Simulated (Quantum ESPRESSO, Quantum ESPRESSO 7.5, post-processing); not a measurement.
## 2H-VS2, 1 layer: k-mesh convergence

Aim: how far one choice must go before the vacuum level and the energy of 2H-VS2, 1 layer stand still, and what it costs.

Calculated with Quantum ESPRESSO 7.5; plane-wave DFT, PBE, SPMS norm-conserving pseudopotentials.

Report form: the programs' logs are mostly left out.

### Step 1. Starting point

The cell holds 3 atoms: 2 S and 1 V. Cell: a = 3.170 Å, b = 3.170 Å, c = 20.248 Å, α = 90.0°, β = 90.0°, γ = 120.0°. It derives from VS2. Vacuum lies along c.

### Step 2. Ground state: 23×23×1 points

The first run is the reference of the series.

File c0.in:

```
&control
  prefix = 'c0'
  outdir = './out'
  pseudo_dir = './pseudo'
  calculation = 'scf'
  tprnfor = .true.
/
&system
  ibrav = 0
  nat = 3
  ntyp = 2
  ecutwfc = 60
  ecutrho = 240
  occupations = 'smearing'
  smearing = 'fd'
  degauss = 0.004
  assume_isolated = 'esm'
  esm_bc = 'bc1'
  nspin = 2
  starting_magnetization(2) = 0.17
/
&electrons
  conv_thr = 1e-07
  mixing_beta = 0.4
  electron_maxstep = 120
  mixing_mode = 'local-TF'
/
ATOMIC_SPECIES
  S   32.0600  16_S_6_1.8_1.9_pbe_n_v1.0.upf
  V   50.9415  23_V_13_1.6_1.9_pbe_n_v1.0.upf
CELL_PARAMETERS angstrom
  3.17000000000000 0.00000000000000 0.00000000000000
  -1.58500000000000 2.74530052999667 0.00000000000000
  0.00000000000000 0.00000000000000 20.24849236826357
ATOMIC_POSITIONS crystal
  S   0.333333333333 0.666666666667 -0.080215660237
  V   0.000000000000 0.000000000000 0.000000000000
  S   0.333333333333 0.666666666667 0.080215660237
K_POINTS automatic
  23 23 1 0 0 0
```

Launch:

```bash
$ OMP_NUM_THREADS=1 mpirun -n 4 pw.x -nk 4 -in c0.in > c0.out
```

The job ended after 3.4 min (4 MPI ranks of Arm Neoverse V1, shared host; peak memory 0.76 GiB; 13 min of CPU time).

This step gave:

```
free energy                                                    : -2592.8020 eV
energy at zero smearing                                        : -2592.8011 eV
Fermi energy                                                   : -5.888 eV
magnetization                                                  : 0.99 μB
absolute magnetization                                         : 1.39 μB
site moments                                                   : -0.0771, 0.9484, -0.0771 μB
vacuum line at the lower end of the cell, over the Fermi level : 5.888 eV
vacuum line at the upper end of the cell, over the Fermi level : 5.888 eV
```

Electrostatic potential energy of an electron; zero at the Fermi level. Potential energy, planar mean against z:

| z (Å) | potential energy, planar mean (eV) |
| --- | --- |
| -10.0 | 5.89 |
| -9.5 | 5.89 |
| -9.0 | 5.89 |
| -8.5 | 5.89 |
| -8.0 | 5.89 |
| -7.5 | 5.89 |
| -7.0 | 5.89 |
| -6.5 | 5.89 |
| -6.0 | 5.89 |
| -5.5 | 5.89 |
| -5.0 | 5.89 |
| -4.5 | 5.88 |
| -4.0 | 5.86 |
| -3.5 | 5.75 |
| -3.0 | 5.23 |
| -2.5 | 2.66 |
| -2.0 | -7.32 |
| -1.5 | -14.1 |
| -1.0 | -4.14 |
| -0.5 | -7.55 |
| 0.0 | -17.1 |
| 0.5 | -7.55 |
| 1.0 | -4.14 |
| 1.5 | -14.1 |
| 2.0 | -7.32 |
| 2.5 | 2.66 |
| 3.0 | 5.23 |
| 3.5 | 5.75 |
| 4.0 | 5.86 |
| 4.5 | 5.88 |
| 5.0 | 5.89 |
| 5.5 | 5.89 |
| 6.0 | 5.89 |
| 6.5 | 5.89 |
| 7.0 | 5.89 |
| 7.5 | 5.89 |
| 8.0 | 5.89 |
| 8.5 | 5.89 |
| 9.0 | 5.89 |
| 9.5 | 5.89 |
| 10.0 | 5.89 |

The program's own clock; routines nest. Time by routine:

| routine | wall time (s) | calls |
| --- | --- | --- |
| PWSCF | 201.3 | 1 |
| electrons | 197.7 | 1 |
| c_bands | 166.6 | 23 |
| cegterg | 146.9 | 644 |
| h_psi | 125.9 | 3733 |
| fftw | 114.3 | 81892 |
| vloc_psi | 108 | 3733 |
| sum_band | 19.41 | 23 |
| calbec | 9.01 | 3845 |
| add_vuspsi | 8.88 | 3733 |
| h_psi:calbec | 8.61 | 3733 |
| mix_rho | 8.3 | 23 |
| ffts | 4.94 | 2151 |
| init_us_2 | 3.74 | 1344 |

The vacuum levels are read from the outermost 0.7 Å of the cell on either side.

The run needed 22 iterations to bring the estimated error under 1e-07 Ry; the largest force on any atom, held or free, is 1.81 eV/Å, so this geometry is far from relaxed and its levels are not those of the real material. The cell keeps a moment of 1.0 μB.

Inside the slab this potential holds the local part of the pseudopotentials, which can be repulsive at the nuclei; only its value in the vacuum has a meaning of its own.

### Step 3. SCF with pw.x: 17×17×1 points

c1.in is the input of step 2 with these lines changed:

```diff
@@ -1,3 +1,3 @@
 &control
-  prefix = 'c0'
+  prefix = 'c1'
   outdir = './out'
@@ -39,2 +39,2 @@
 K_POINTS automatic
-  23 23 1 0 0 0
+  17 17 1 0 0 0
```

Launch:

```bash
$ OMP_NUM_THREADS=1 mpirun -n 4 pw.x -nk 4 -in c1.in > c1.out
```

The job ended after 2.2 min (4 MPI ranks; peak memory 0.66 GiB; 8.9 min of CPU time).

This step gave:

```
energy at zero smearing : -2592.8010 eV
site moments            : -0.077, 0.9482, -0.077 μB
```

The program's own clock; routines nest. Time by routine:

| routine | wall time (s) | calls |
| --- | --- | --- |
| PWSCF | 133.5 | 1 |
| electrons | 131 | 1 |
| c_bands | 105.3 | 25 |
| cegterg | 93.47 | 425 |
| h_psi | 80.13 | 2332 |
| fftw | 73.12 | 52873 |
| vloc_psi | 68.79 | 2332 |
| sum_band | 12.9 | 25 |
| mix_rho | 9.21 | 25 |
| calbec | 5.7 | 2400 |
| add_vuspsi | 5.63 | 2332 |
| ffts | 5.5 | 2399 |
| h_psi:calbec | 5.46 | 2332 |
| v_of_rho | 3.32 | 25 |

Counted from each run's own zero (the Fermi level), the vacuum level differs from the first run's by +0 meV.

### Step 4. SCF with pw.x: 12×12×1 points

c2.in is the input of step 3 with these lines changed:

```diff
@@ -1,3 +1,3 @@
 &control
-  prefix = 'c1'
+  prefix = 'c2'
   outdir = './out'
@@ -39,2 +39,2 @@
 K_POINTS automatic
-  17 17 1 0 0 0
+  12 12 1 0 0 0
```

Launch:

```bash
$ OMP_NUM_THREADS=1 mpirun -n 4 pw.x -nk 4 -in c2.in > c2.out
```

Wall time 83 s (4 MPI ranks); peak memory 0.55 GiB; 5.5 min of CPU time.

This step gave:

| Quantity | Value |
| --- | --- |
| free energy | -2592.8018 eV |
| energy at zero smearing | -2592.8008 eV |
| Fermi energy | -5.893 eV |
| site moments | -0.0773, 0.948, -0.0773 μB |
| vacuum line at the lower end of the cell, over the Fermi level | 5.893 eV |
| vacuum line at the upper end of the cell, over the Fermi level | 5.893 eV |

The program's own clock; routines nest. Time by routine:

| routine | wall time (s) | calls |
| --- | --- | --- |
| PWSCF | 82.63 | 1 |
| electrons | 80.84 | 1 |
| c_bands | 61.36 | 24 |
| cegterg | 54.56 | 240 |
| h_psi | 46.76 | 1387 |
| fftw | 42.47 | 30528 |
| vloc_psi | 40.16 | 1387 |
| mix_rho | 8.67 | 24 |
| sum_band | 7.32 | 24 |
| ffts | 5.15 | 2282 |
| calbec | 3.32 | 1427 |
| add_vuspsi | 3.28 | 1387 |
| h_psi:calbec | 3.18 | 1387 |
| v_of_rho | 3.16 | 24 |

Counted from each run's own zero (the Fermi level), the vacuum level differs from the first run's by +5 meV.

### Step 5. SCF with pw.x: 9×9×1 points

c3.in is the input of step 4 with these lines changed:

```diff
@@ -1,3 +1,3 @@
 &control
-  prefix = 'c2'
+  prefix = 'c3'
   outdir = './out'
@@ -39,2 +39,2 @@
 K_POINTS automatic
-  12 12 1 0 0 0
+  9 9 1 0 0 0
```

Launch:

```bash
$ OMP_NUM_THREADS=1 mpirun -n 4 pw.x -nk 4 -in c3.in > c3.out
```

Elapsed: 57 s, on 4 MPI ranks; peak memory 0.56 GiB; 3.8 min of CPU time.

This step gave:

* free energy: -2592.8009 eV
* energy at zero smearing: -2592.7998 eV
* Fermi energy: -5.895 eV
* absolute magnetization: 1.4 μB
* site moments: -0.0782, 0.9484, -0.0782 μB
* vacuum line at the lower end of the cell, over the Fermi level: 5.895 eV
* vacuum line at the upper end of the cell, over the Fermi level: 5.895 eV

The program's own clock; routines nest. Time by routine:

| routine | wall time (s) | calls |
| --- | --- | --- |
| PWSCF | 56.32 | 1 |
| electrons | 54.93 | 1 |
| c_bands | 37.32 | 25 |
| cegterg | 33.3 | 150 |
| h_psi | 28.64 | 780 |
| fftw | 26.2 | 18720 |
| vloc_psi | 24.64 | 780 |
| mix_rho | 9.26 | 25 |
| ffts | 5.52 | 2431 |
| sum_band | 4.74 | 25 |
| v_of_rho | 3.31 | 25 |
| calbec | 2.01 | 804 |
| add_vuspsi | 1.98 | 780 |
| h_psi:calbec | 1.93 | 780 |

Counted from each run's own zero (the Fermi level), the vacuum level differs from the first run's by +8 meV.

### Step 6. Self-consistent run: 6×6×1 points

c4.in is the input of step 5 with these lines changed:

```diff
@@ -1,3 +1,3 @@
 &control
-  prefix = 'c3'
+  prefix = 'c4'
   outdir = './out'
@@ -39,2 +39,2 @@
 K_POINTS automatic
-  9 9 1 0 0 0
+  6 6 1 0 0 0
```

Launch:

```bash
$ OMP_NUM_THREADS=1 mpirun -n 4 pw.x -nk 2 -in c4.in > c4.out
```

Elapsed: 34 s, on 4 MPI ranks; peak memory 0.39 GiB; 2.3 min of CPU time.

This step gave:

* free energy: -2592.7953 eV
* energy at zero smearing: -2592.7937 eV
* Fermi energy: -5.886 eV
* site moments: -0.0811, 0.9488, -0.0811 μB
* vacuum line at the lower end of the cell, over the Fermi level: 5.886 eV
* vacuum line at the upper end of the cell, over the Fermi level: 5.887 eV

The program's own clock; routines nest. Time by routine:

| routine | wall time (s) | calls |
| --- | --- | --- |
| PWSCF | 33.8 | 1 |
| electrons | 32.99 | 1 |
| c_bands | 23.59 | 25 |
| cegterg | 21.78 | 175 |
| h_psi | 18.76 | 961 |
| fftw | 17.34 | 21911 |
| vloc_psi | 16.32 | 961 |
| mix_rho | 4.62 | 25 |
| sum_band | 2.98 | 25 |
| ffts | 2.65 | 2399 |
| v_of_rho | 1.63 | 25 |
| calbec | 1.24 | 989 |
| h_psi:calbec | 1.19 | 961 |
| add_vuspsi | 1.19 | 961 |

Counted from each run's own zero (the Fermi level), the vacuum level differs from the first run's by -1 meV.

### Step 7. SCF with pw.x: 4×4×1 points

c5.in is the input of step 6 with these lines changed:

```diff
@@ -1,3 +1,3 @@
 &control
-  prefix = 'c4'
+  prefix = 'c5'
   outdir = './out'
@@ -39,2 +39,2 @@
 K_POINTS automatic
-  6 6 1 0 0 0
+  4 4 1 0 0 0
```

Launch:

```bash
$ OMP_NUM_THREADS=1 mpirun -n 4 pw.x -nk 1 -in c5.in > c5.out
```

The job ended after 20 s (4 MPI ranks; peak memory 0.3 GiB; 78 s of CPU time).

Numbers from this step:

```
free energy                                                    : -2592.8010 eV
energy at zero smearing                                        : -2592.8004 eV
Fermi energy                                                   : -5.928 eV
magnetization                                                  : 1 μB
absolute magnetization                                         : 1.41 μB
site moments                                                   : -0.0819, 0.9473, -0.0819 μB
vacuum line at the lower end of the cell, over the Fermi level : 5.928 eV
vacuum line at the upper end of the cell, over the Fermi level : 5.928 eV
```

The program's own clock; routines nest. Time by routine:

| routine | wall time (s) | calls |
| --- | --- | --- |
| PWSCF | 19.04 | 1 |
| electrons | 18.41 | 1 |
| c_bands | 12.92 | 27 |
| cegterg | 12.31 | 216 |
| h_psi | 10.56 | 1030 |
| fftw | 9.86 | 24658 |
| vloc_psi | 9.17 | 1030 |
| mix_rho | 2.74 | 27 |
| sum_band | 1.82 | 27 |
| ffts | 1.54 | 2647 |
| v_of_rho | 0.94 | 27 |
| calbec | 0.72 | 1062 |
| h_psi:calbec | 0.69 | 1030 |
| add_vuspsi | 0.66 | 1030 |

Counted from each run's own zero (the Fermi level), the vacuum level differs from the first run's by +40 meV.

### Step 8. The series side by side

All levels:

| level | vacuum level over the Fermi level (eV) | its change from the first (meV) | energy from the first (meV an atom) | SCF iterations | wall time (s) | peak memory (GiB) | CPU time (s) |
| --- | --- | --- | --- | --- | --- | --- | --- |
| 23×23×1 points | 5.888 | 0 | 0 | 22 | 201.9 | 0.76 | 807 |
| 17×17×1 points | 5.888 | 0.2 | 0.008186 | 24 | 134.1 | 0.66 | 535.8 |
| 12×12×1 points | 5.893 | 5.3 | 0.0971 | 23 | 83.16 | 0.55 | 332.3 |
| 9×9×1 points | 5.895 | 7.5 | 0.4317 | 24 | 56.85 | 0.56 | 227.1 |
| 6×6×1 points | 5.887 | -1.3 | 2.438 | 24 | 34.34 | 0.39 | 137.1 |
| 4×4×1 points | 5.928 | 40.1 | 0.2311 | 26 | 19.57 | 0.3 | 78.01 |

### Step 9. Results

```yaml
vacuum_level_over_the_fermi_level_23x23x1_points: 5.888 eV
cheapest_step_of_the_main_series_that_with_all_steps_before_it_keeps_the_vacuum_level_within_20_mev_of_the_first: 6×6×1 points: -1 meV, 2.3 min of CPU time against 13 min
setting_with_the_largest_shift_of_the_level: 4×4×1 points: +40 meV
```

In words: The cheapest step of the main series that, with all steps before it, keeps the vacuum level within 20 meV of the first is 6×6×1 points: -1 meV, 2.3 min of CPU time against 13 min. Over the series the energy moves by up to 2.44 meV an atom and the vacuum level by up to 40 meV. The error doesn't fall steadily with the mesh, as is usual for a Fermi surface. The sheet is magnetic and may have a gap, in which case the Fermi level sits where the smearing puts it. The times come from a shared host and are rough. Peak memory is sampled during the run and can miss the peak. The geometry is as built, not relaxed.

[Logs are printed without paths, hosts, clocks, repeated set-up lines and the standing remarks that a program may print on its own settings, such as how far it seeks lower states.]

[Hosts, paths, dates, database ids (printed as entryN), source tags and the programs' standing remarks are cut or masked in the printed files.]

[Maps of the electrostatic potential energy from the unnamed code leave out the sawtooth potential of an applied field or a dipole correction, so their vacuum need not be flat; planar profiles and work functions include it.]
